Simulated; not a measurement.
# The 1T-BiTeI bilayer (AA) under a gate

Wanted: Fermi level and gate voltage of the 1T-BiTeI bilayer (AA) as it is charged.

Program: an electronic-structure code. Level of theory: plane-wave DFT, PBE-D3(BJ), built-in PAW, in the first sound run; inputs show where later runs differ. Results are calculated unless marked as measured.

### Step 1. Starting point

The cell holds 6 atoms: 2 I, 2 Bi and 2 Te. Its edges and angles: a = 4.377 Å, b = 4.377 Å, c = 50.551 Å, α = 90.0°, β = 90.0°, γ = 120.0°. Regions: layer 1: 1T-BiTeI, 3 atoms (1 I, 1 Bi and 1 Te); layer 2: 1T-BiTeI, 3 atoms (1 I, 1 Bi and 1 Te). Vacuum lies along c.

### Step 2. Relaxing the slab

The starting cell is a guess, so the in-plane lattice and the atoms are relaxed first, with the slab cut off from its images along the normal.

Contents of input.yaml:

```yaml
crystal:
  lattice:
    - [4.37725, 0.0, 0.0]
    - [-2.188625, 3.7908096987, 0.0]
    - [0.0, 0.0, 50.5512962755]
  atoms:
    - { symbol: I, position: [0.6666666667, 0.3333333333, 0.4035504824] }
    - { symbol: Bi, position: [0.0, 0.0, 0.4368841988] }
    - { symbol: Te, position: [0.3333333333, 0.6666666667, 0.4673598874] }
    - { symbol: I, position: [0.6666666667, 0.3333333333, 0.5326401126] }
    - { symbol: Bi, position: [0.0, 0.0, 0.5659738289] }
    - { symbol: Te, position: [0.3333333333, 0.6666666667, 0.5964495176] }
  periodic: [true, true, false]
kpoints:
  mp_grid: { grid: [12, 12, 1] }
hamiltonian:
  xc: pbe
  dispersion: d3bj
scf:
  occupations: { method: fermi_dirac, width: 0.05 }
  convergence: { dr2_threshold: 1.0e-09 }
relax:
  f_tol: 0.004
  max_steps: 90
  cell: {}
output:
  write_potential: true
  write_density: true
  volumetric_format: npy
```

Command:

```console
> dft run input.yaml --threads 4 --pin off --max-ram 12288MiB --backend cpu --events-out ev --progress --plain --runs-dir out
```

Numbers of over 12 decimals in the logs are rounded to 6 here.

The program printed:

```text
Warning: relax.cell: scf.convergence.dr2_threshold = 1e-9 eV is looser than the 1.53801312983e-10 eV advised for a relaxation that steers and ends on the stress (1e-10 eV for each atom of the cell: 6, times the square of relax.cell.stress_2d_tol = 0.05 N/m over 19.8 Å (the atoms' height at the walk's start and 5 Å past either face), 2.531e-2 GPa, over a crystal's default 0.05). What an SCF threshold leaves in a stress goes as its square root, and in the free energy as the threshold itself, and one threshold admits the most on a small cell: [figures from the program's tests cut] Set scf.convergence.dr2_threshold to 1.53801312983e-10 eV or tighter. [rest of the remark cut]
Engine: dft, aarch64-unknown-linux-gnu
Pseudopotentials: kind: paw
Pseudopotential: I, paw, valence charge 17, recommended cutoff 420 eV (normal), I.paw
Pseudopotential: Bi, paw, valence charge 15, recommended cutoff 420 eV (normal), Bi.paw
Pseudopotential: Te, paw, valence charge 16, recommended cutoff 420 eV (normal), Te.paw
Functional definition: PBE
  parameter kappa = 0.804
  parameter beta = 0.066725
  exchange = pbe_x(kappa = kappa, mu = beta*pi^2/3)
  correlation = pbe_c(beta = beta)
Crystal: 6 atoms, lattice volume = 838.814 Å³
Basis set: ecut = 420 eV, 16555 PW (Γ), exchange–correlation on 60×60×720 points (8 copies of the dense FFT grid, shifted against one another)
Bands: 58, of which v1, the nominal top of the filled ones, is band 48 counted from 1 (47 counted from 0)
Symmetry: 6 space group operations
Space group: P3m1 (ITA 156), of the structure as read, at distance tolerance 9.4e-5 Å
k-points: 19 of 144 (time reversal used)
Non-local potential: I, projectors of the file, l = 0: 2, l = 1: 2, l = 2: 2, l = 3: 2
Non-local potential: Bi, projectors of the file, l = 0: 2, l = 1: 2, l = 2: 2, l = 3: 2
Non-local potential: Te, projectors of the file, l = 0: 2, l = 1: 2, l = 2: 2, l = 3: 2
PAW form: soft (Blöchl's): semilocal exchange-correlation on the pseudo side does not see the compensation charge
PAW one-centre angular grid: I, 590 points (default); XC on 64 Gauss nodes
PAW one-centre angular grid: Bi, 590 points (default); XC on 64 Gauss nodes
PAW one-centre angular grid: Te, 590 points (default); XC on 64 Gauss nodes
Initial density: superposition of atomic densities (neutral atoms: chi_scale 0, normalization atom), corrected by the library's trained network
Initial wavefunctions: pseudopotential atomic-orbital guess
Functional: x = pbe(κ = 0.804, μ = 0.219515), c = pbe(β = 0.066725)
SCF iter   1: F=—  HF=-53782.106659 eV  |F-HF|=—  |Δ(HF+E_count)|=         —  Δρ=1.20e-3  dr2=3.75e-1  ethr=1.77e-3  ⟨swp⟩=20.6  Hψ=7610  notcnv=0  defer=3
preconditioner: auto → Resta (q_TF=auto, 1.901 Å⁻¹)  ε∞=1.7  [insulator: Δε(μ)=0.743 eV  Ē_g=9.262 eV  σ=0.050 eV  W_gap=1.00  n_scr=120 (ndim 8)  ℏωp=7.7 eV  f_vac=0.733  D(μ)=0.00/eV (n_scr^D=0)  ε∞_Penn≈1.7  vacuum switching on, ρ_ref=6.2e-3 e/Å³]
SCF iter   2: F=—  HF=-53782.260042 eV  |F-HF|=—  |Δ(HF+E_count)|=   1.53e-1  Δρ=3.75e-3  dr2=2.30e0  ethr=3.91e-4  ⟨swp⟩=6.0  Hψ=2437  notcnv=0  defer=71  recentre
preconditioner: auto → LDOS  [insulator: Δε(μ)=0.390 eV  Ē_g=9.212 eV  σ=0.050 eV  W_gap=0.94  n_scr=120 (ndim 8)  ℏωp=7.7 eV  f_vac=0.732  D(μ)=0.29/eV (n_scr^D=4)  ε∞_Penn≈1.7  β→1.0]
SCF iter   3: F=—  HF=-53782.077515 eV  |F-HF|=—  |Δ(HF+E_count)|=   1.83e-1  Δρ=5.29e-4  dr2=5.62e-2  ethr=3.91e-4  ⟨swp⟩=5.6  Hψ=2537  notcnv=0  defer=56
SCF iter   4: F=—  HF=-53782.074102 eV  |F-HF|=—  |Δ(HF+E_count)|=   3.41e-3  Δρ=2.78e-4  dr2=7.96e-3  ethr=5.85e-5  ⟨swp⟩=2.8  Hψ=1599  notcnv=0  defer=62
SCF iter   5: F=—  HF=-53782.073666 eV  |F-HF|=—  |Δ(HF+E_count)|=   4.36e-4  Δρ=1.99e-4  dr2=2.78e-3  ethr=8.30e-6  ⟨swp⟩=2.4  Hψ=1408  notcnv=0  defer=62
SCF iter   6: F=—  HF=-53782.073528 eV  |F-HF|=—  |Δ(HF+E_count)|=   1.38e-4  Δρ=1.09e-4  dr2=8.34e-5  ethr=2.90e-6  ⟨swp⟩=2.2  Hψ=1214  notcnv=0  defer=62
SCF iter   7: F=—  HF=-53782.073662 eV  |F-HF|=—  |Δ(HF+E_count)|=   1.34e-4  Δρ=5.42e-5  dr2=4.11e-5  ethr=8.69e-8  ⟨swp⟩=3.1  Hψ=2373  notcnv=0  defer=62
SCF iter   8: F=—  HF=-53782.073662 eV  |F-HF|=—  |Δ(HF+E_count)|=   6.38e-8  Δρ=2.71e-5  dr2=1.38e-5  ethr=4.28e-8  ⟨swp⟩=2.3  Hψ=1786  notcnv=0  defer=62
SCF iter   9: F=—  HF=-53782.073655 eV  |F-HF|=—  |Δ(HF+E_count)|=   6.65e-6  Δρ=1.27e-5  dr2=2.62e-6  ethr=1.44e-8  ⟨swp⟩=3.0  Hψ=2254  notcnv=0  defer=62
SCF iter  10: F=—  HF=-53782.073806 eV  |F-HF|=—  |Δ(HF+E_count)|=   1.51e-4  Δρ=4.16e-6  dr2=1.89e-7  ethr=2.73e-9  ⟨swp⟩=3.0  Hψ=2163  notcnv=0  defer=62
SCF iter  11: F=—  HF=-53782.073806 eV  |F-HF|=—  |Δ(HF+E_count)|=   4.93e-8  Δρ=9.25e-7  dr2=2.28e-8  ethr=1.97e-10  ⟨swp⟩=3.0  Hψ=2169  notcnv=0  defer=62
SCF iter  12: F=—  HF=-53782.073806 eV  |F-HF|=—  |Δ(HF+E_count)|=   4.80e-9  Δρ=3.69e-7  dr2=1.27e-9  ethr=2.37e-11  ⟨swp⟩=3.0  Hψ=1849  notcnv=0  defer=62
SCF iter  13: F=-53782.073806 eV  HF=-53782.073806 eV  |F-HF|=1.18e-9  |Δ(HF+E_count)|=   3.83e-9  Δρ=1.11e-7  dr2=9.94e-11  ethr=1.04e-12  ⟨swp⟩=11.1  Hψ=7606  notcnv=0
SCF 1 converged in 13 iterations: F = -53782.073806 eV  dr2 = 9.94e-11
  greatest PAW one-centre occupation: 0.999 electrons in one spin orbital (limit 2), on the I atom at site 3 (counted from 0), in its partial waves of l = 2
relax step   1: F+E_penalty+E_count = -53782.07380644 eV  Δ(F+E_penalty+E_count) = +0.000e0 eV  max|allowed force component| = 1.884e0 eV/Å  Δτ_max = 0.0000 Å  P = +7.211 N/m  Ω = 838.814 Å³  fix = [c, alpha, beta]  reactions: c +0.000 N/m  (13 SCF iters, accepted)
Crystal: 6 atoms, lattice volume = 850.374 Å³
Basis set: ecut = 420 eV, 16747 PW (Γ), exchange–correlation on 60×60×720 points (8 copies of the dense FFT grid, shifted against one another)
Initial density: handed on by an earlier stage of this run
Initial wavefunctions: those handed on with the density
iter 1 solved again at ethr=3.39e-4 eV; its pass at ethr=3.10e-3 eV (dr2=3.26e-1 eV) is discarded
SCF iter   1: F=—  HF=-53782.888204 eV  |F-HF|=—  |Δ(HF+E_count)|=         —  Δρ=2.56e-3  dr2=3.29e-1  ethr=3.39e-4  ⟨swp⟩=3.5  Hψ=6945  notcnv=0
preconditioner: auto → Resta (q_TF=auto, 1.897 Å⁻¹)  ε∞=1.7  [insulator: Δε(μ)=1.104 eV  Ē_g=8.958 eV  σ=0.050 eV  W_gap=1.00  n_scr=120 (ndim 8)  ℏωp=7.6 eV  f_vac=0.726  D(μ)=0.00/eV (n_scr^D=0)  ε∞_Penn≈1.7  vacuum switching on, ρ_ref=5.8e-3 e/Å³]
SCF iter   2: F=—  HF=-53783.037085 eV  |F-HF|=—  |Δ(HF+E_count)|=   1.49e-1  Δρ=3.73e-3  dr2=2.52e0  ethr=3.39e-4  ⟨swp⟩=5.1  Hψ=3159  notcnv=0  defer=65  recentre
[...]
SCF iter  10: F=—  HF=-53782.951315 eV  |F-HF|=—  |Δ(HF+E_count)|=   4.46e-7  Δρ=1.97e-6  dr2=2.48e-8  ethr=4.46e-10  ⟨swp⟩=3.2  Hψ=2040  notcnv=0  defer=60
SCF iter  11: F=—  HF=-53782.951315 eV  |F-HF|=—  |Δ(HF+E_count)|=   4.70e-8  Δρ=5.11e-7  dr2=2.94e-9  ethr=2.58e-11  ⟨swp⟩=3.0  Hψ=1773  notcnv=0  defer=60
SCF iter  12: F=—  HF=-53782.951315 eV  |F-HF|=—  |Δ(HF+E_count)|=   4.68e-9  Δρ=2.27e-7  dr2=4.73e-9  ethr=1.04e-12  ⟨swp⟩=11.8  Hψ=7919  notcnv=0
SCF iter  13: F=-53782.951315 eV  HF=-53782.951315 eV  |F-HF|=2.33e-10  |Δ(HF+E_count)|=  2.18e-10  Δρ=8.85e-8  dr2=1.22e-10  ethr=1.04e-12  ⟨swp⟩=8.3  Hψ=6907  notcnv=0
SCF 3 converged in 13 iterations: F = -53782.951315 eV  dr2 = 1.22e-10
relax step   3: F+E_penalty+E_count = -53782.95131532 eV  Δ(F+E_penalty+E_count) = -9.561e-2 eV  max|allowed force component| = 1.352e-1 eV/Å  Δτ_max = 0.1983 Å  P = -0.172 N/m  Ω = 837.240 Å³  energy of the carried Pulay correction = +6.620e-5 eV  fix = [c, alpha, beta]  reactions: c -0.000 N/m  (13 SCF iters, accepted)
[...]
relax step   4: F+E_penalty+E_count = -53782.96095883 eV  Δ(F+E_penalty+E_count) = -9.644e-3 eV  max|allowed force component| = 3.148e-2 eV/Å  Δτ_max = 0.0972 Å  P = -0.182 N/m  Ω = 828.800 Å³  energy of the carried Pulay correction = +4.234e-4 eV  fix = [c, alpha, beta]  reactions: c -0.000 N/m  (12 SCF iters, accepted)
[...]
relax step   5: F+E_penalty+E_count = -53782.96154388 eV  Δ(F+E_penalty+E_count) = -5.850e-4 eV  max|allowed force component| = 1.064e-2 eV/Å  Δτ_max = 0.0180 Å  P = -0.068 N/m  Ω = 826.512 Å³  energy of the carried Pulay correction = +5.209e-4 eV  fix = [c, alpha, beta]  reactions: c -0.000 N/m  (10 SCF iters, accepted)
[...]
relax step   6: F+E_penalty+E_count = -53782.96163332 eV  Δ(F+E_penalty+E_count) = -8.944e-5 eV  max|allowed force component| = 1.888e-3 eV/Å  Δτ_max = 0.0032 Å  P = +0.003 N/m  Ω = 825.576 Å³  energy of the carried Pulay correction = +5.608e-4 eV  fix = [c, alpha, beta]  reactions: c +0.000 N/m  (9 SCF iters, accepted)
Initial wavefunctions: pseudopotential atomic-orbital guess (no wavefunctions were taken with the density)
iter 1 solved again at ethr=3.04e-6 eV; its pass at ethr=3.10e-3 eV (dr2=2.91e-3 eV) is discarded
SCF iter   1: F=—  HF=-53782.960953 eV  |F-HF|=—  |Δ(HF+E_count)|=         —  Δρ=9.05e-6  dr2=1.62e-7  ethr=3.04e-6  ⟨swp⟩=4.5  Hψ=10422  notcnv=0
eigensolver tolerance schedule: the retry pair's looser diagonalisation over-reported the residual by 17958.84 of it (diagonalisation noise at an unbounded share of the residual, at the tolerance the schedule requests for it); recorded, not acted on — ethr = c·dr2/N_el stays at c = 1.0e-1
preconditioner: auto → Resta (q_TF=auto, 1.906 Å⁻¹)  ε∞=1.8  [insulator: Δε(μ)=1.234 eV  Ē_g=8.813 eV  σ=0.050 eV  W_gap=1.00  n_scr=120 (ndim 8)  ℏωp=7.8 eV  f_vac=0.714  D(μ)=0.00/eV (n_scr^D=0)  ε∞_Penn≈1.8  vacuum switching on, ρ_ref=5.6e-3 e/Å³]
SCF iter   2: F=—  HF=-53782.961108 eV  |F-HF|=—  |Δ(HF+E_count)|=   1.56e-4  Δρ=4.17e-6  dr2=4.72e-8  ethr=1.69e-10  ⟨swp⟩=6.1  Hψ=4210  notcnv=0
SCF iter   3: F=—  HF=-53782.961108 eV  |F-HF|=—  |Δ(HF+E_count)|=   2.29e-8  Δρ=1.77e-6  dr2=9.03e-8  ethr=4.92e-11  ⟨swp⟩=2.8  Hψ=2142  notcnv=0
SCF iter   4: F=—  HF=-53782.961108 eV  |F-HF|=—  |Δ(HF+E_count)|=   3.70e-8  Δρ=1.70e-6  dr2=5.11e-7  ethr=4.92e-11  ⟨swp⟩=3.2  Hψ=2021  notcnv=0  recentre
SCF iter   5: F=—  HF=-53782.961108 eV  |F-HF|=—  |Δ(HF+E_count)|=   3.67e-8  Δρ=4.57e-7  dr2=1.38e-9  ethr=4.92e-11  ⟨swp⟩=2.2  Hψ=1372  notcnv=0
SCF iter   6: F=-53782.961108 eV  HF=-53782.961108 eV  |F-HF|=7.28e-11  |Δ(HF+E_count)|=   1.15e-9  Δρ=1.96e-7  dr2=1.94e-10  ethr=1.04e-12  ⟨swp⟩=18.3  Hψ=8605  notcnv=0
SCF 7 converged in 6 iterations: F = -53782.961108 eV  dr2 = 1.94e-10
relax step   7: F+E_penalty+E_count = -53782.96110842 eV  Δ(F+E_penalty+E_count) = +5.249e-4 eV  max|allowed force component| = 1.896e-3 eV/Å  Δτ_max = 0.0000 Å  P = +0.001 N/m  Ω = 825.576 Å³  fix = [c, alpha, beta]  reactions: c +0.000 N/m  stress off target by 1.00e-3 N/m on what of the cell is left free  SCF on the basis re-selected at this cell (its energy is not comparable with the rows above)  (6 SCF iters)
basis re-selected at this cell: Δ(F+E_penalty+E_count) = +5.249e-4 eV, ΔP = -0.002 N/m vs the last step (what re-selecting the basis moved, of the pressure what is left beyond the Pulay correction that the steps carried, after the strain that the cell walked since its last selection, with what the two solves' SCF thresholds leave and, on support functions, any second-order correction that the steps lacked; it is no m [...]
WARN: The output density's exchange-correlation potential varies sharply where the density is thin. Do not read a vacuum level from v_tot or v_xc, or from such a field of the output density. On a cell that repeats whose density bears no net charge and no dipole along the vacuum's axis use v_es (v_loc + v_h of the components); under efield.dipole_correction with no amplitude use v_es + v_field, which holds any externa [...]
SCF converged after 6 iterations
Free energy (F): -53782.961108 eV
Harris-Foulkes:  -53782.961108 eV  (|F-HF|=7.28e-11)
Internal energy: -53782.961108 eV  (E = F + TS)
E sigma→0 (E₀):  -53782.961108 eV
Entropy (-TS):   -0.000000 eV (-0.000 meV/atom)
Fermi energy:    -4.797535 eV
--- Per-component energies (eV) ---
  E_band       = -2768.125540
  E_kinetic    = 1339.815885
  E_local      = -430509.674129  (includes V_loc(G=0)·N_el)
  E_nonlocal   = 320.175331
  E_hartree    = 214498.945595
  E_xc         = -807.690642
  E_vxc        = -753.837202  (∫ρ·V_xc dr)
  E_paw        = -40281.296394  (= ΣΔE_a)
  E_vpaw       = -2162.497236  (= ΣTr[D̂ρ^β])
  E_aug_tail   = -0.001250  (compensation charges beyond the density's cutoff)
  E_ewald      = 201658.734013
  E_disp       = -1.969516  (pairwise vdW)
  E_smearing   = -0.000000  (= −TS)
  E_closure    = 0.000000  (closes the sum)
  Σ components = -53782.961108   (vs F -53782.961108, Δ=0.00e0)
--- Forces (eV/Å), atoms counted from 1 ---
  atom   1  I      0.00000000    -0.00000000    -0.00155379
  atom   2  Bi    -0.00000000    -0.00000000     0.00112777
  atom   3  Te    -0.00000000     0.00000000     0.00012544
  atom   4  I      0.00000000    -0.00000000    -0.00189595
  atom   5  Bi     0.00000000    -0.00000000     0.00138236
  atom   6  Te    -0.00000000     0.00000000     0.00081461
  max |Σ_I F_I| component: 4.32e-7 eV/Å
--- 2D stress c σ (N/m, compression-positive) ---
        0.001000       0.000000      -0.000000
        0.000000       0.001000      -0.000000
       -0.000000      -0.000000       0.000000
  P = ½ c Tr σ = 0.0010 N/m
--- Band table (eV; the first three rows and the last of 19) ---
  k-point 0: bands = [... 44 lower, -6.3544, -5.9330, -5.9330, -5.6579, -4.2407, -3.8515, -3.6830, -3.6830, ... 6 higher]
  k-point 1: bands = [... 44 lower, -6.3141, -5.9815, -5.9344, -5.4911, -4.0584, -3.6785, -3.5732, -3.5154, ... 6 higher]
  k-point 2: bands = [... 44 lower, -6.4041, -6.0055, -5.9762, -5.5471, -3.9293, -3.4022, -3.3216, -3.0929, ... 6 higher]
  k-point 18: bands = [... 44 lower, -6.6819, -6.6469, -6.5078, -6.0462, -3.3055, -2.7807, -2.4256, -2.3863, ... 6 higher]
  the weakly bound empty levels are not read free of the cell's end (no_gap_told)
--- Relaxed structure (6 steps of the walk, 6 accepted, 1 SCFs on fresh bases) ---
  F+E_penalty+E_count = -53782.96110842 eV   max|allowed force component| = 1.896e-3 eV/Å   (the final SCF, on the basis selected at the relaxed cell)
  cell:  # Å, volume = 825.5756 Å³
    - [4.342571, 0, 0]
    - [-2.171286, 3.760777, 0]
    - [0, 0, 50.5512962755]
  atoms:
    - { symbol: I, position: [0.666667, 0.333333, 0.393544] }
    - { symbol: Bi, position: [0, 0, 0.434743] }
    - { symbol: Te, position: [0.333333, 0.666667, 0.468964] }
    - { symbol: I, position: [0.666667, 0.333333, 0.529692] }
    - { symbol: Bi, position: [0, 0, 0.570865] }
    - { symbol: Te, position: [0.333333, 0.666667, 0.605050] }
```

The job ended after 3.3 min (4 threads of Arm Neoverse V2, shared host; peak memory 1.7 GiB; 13 min of CPU time).

Step by step:

```csv
step,energy less that of the first step (eV),largest force component (eV/Å),volume (Å³)
1,0.0000,1.8841,838.81
2,-0.7819,0.5763,850.37
3,-0.8775,0.1352,837.24
4,-0.8872,0.0315,828.80
5,-0.8877,0.0106,826.51
6,-0.8878,0.0019,825.58
7*,-0.8873,0.0019,825.58
```

Relaxation steps marked * repeat the geometry before them on a plane-wave basis chosen anew for their cell, so energy and pressure can jump there.

Forces are held to the 6 operations that the run works with; a distortion that breaks them can't arise in this run.

```csv
cell as run,before,after,change
a (Å),4.377,4.343,-0.8 %
b (Å),4.377,4.343,-0.8 %
```

The atoms that moved most (Å, along periodic axes as changes of fractional coordinates times the final cell, across vacuum about the mean position):

```csv
atom,dx,dy,dz,length
I1,0.000,0.000,-0.506,0.506
Te6,0.000,0.000,0.435,0.435
Bi5,0.000,0.000,0.247,0.247
I4,0.000,0.000,-0.149,0.149
Bi2,0.000,0.000,-0.108,0.108
Te3,0.000,0.000,0.081,0.081
```

Final coordinates:

```xyz
6
Lattice="4.3426 0.0000 0.0000 -2.1713 3.7608 0.0000 0.0000 0.0000 50.5513" Properties=species:S:1:pos:R:3
I     2.1713    1.2536   19.8942
Bi    0.0000    0.0000   21.9768
Te    0.0000    2.5072   23.7067
I     2.1713    1.2536   26.7766
Bi    0.0000    0.0000   28.8580
Te    0.0000    2.5072   30.5861
```

The lattice constant a goes from 4.377 to 4.343 Å.

(Part 1 of 4 ends here.)

[Logs are printed without paths, hosts, clocks, repeated set-up lines and the standing remarks that a program may print on its own settings, such as how far it seeks lower states.]

[Hosts, paths, dates, database ids (printed as entryN), source tags and the programs' standing remarks are cut or masked in the printed files.]

[Maps of the electrostatic potential energy from the program leave out the sawtooth potential of an applied field or a dipole correction, so their vacuum need not be flat; planar profiles and work functions include it.]
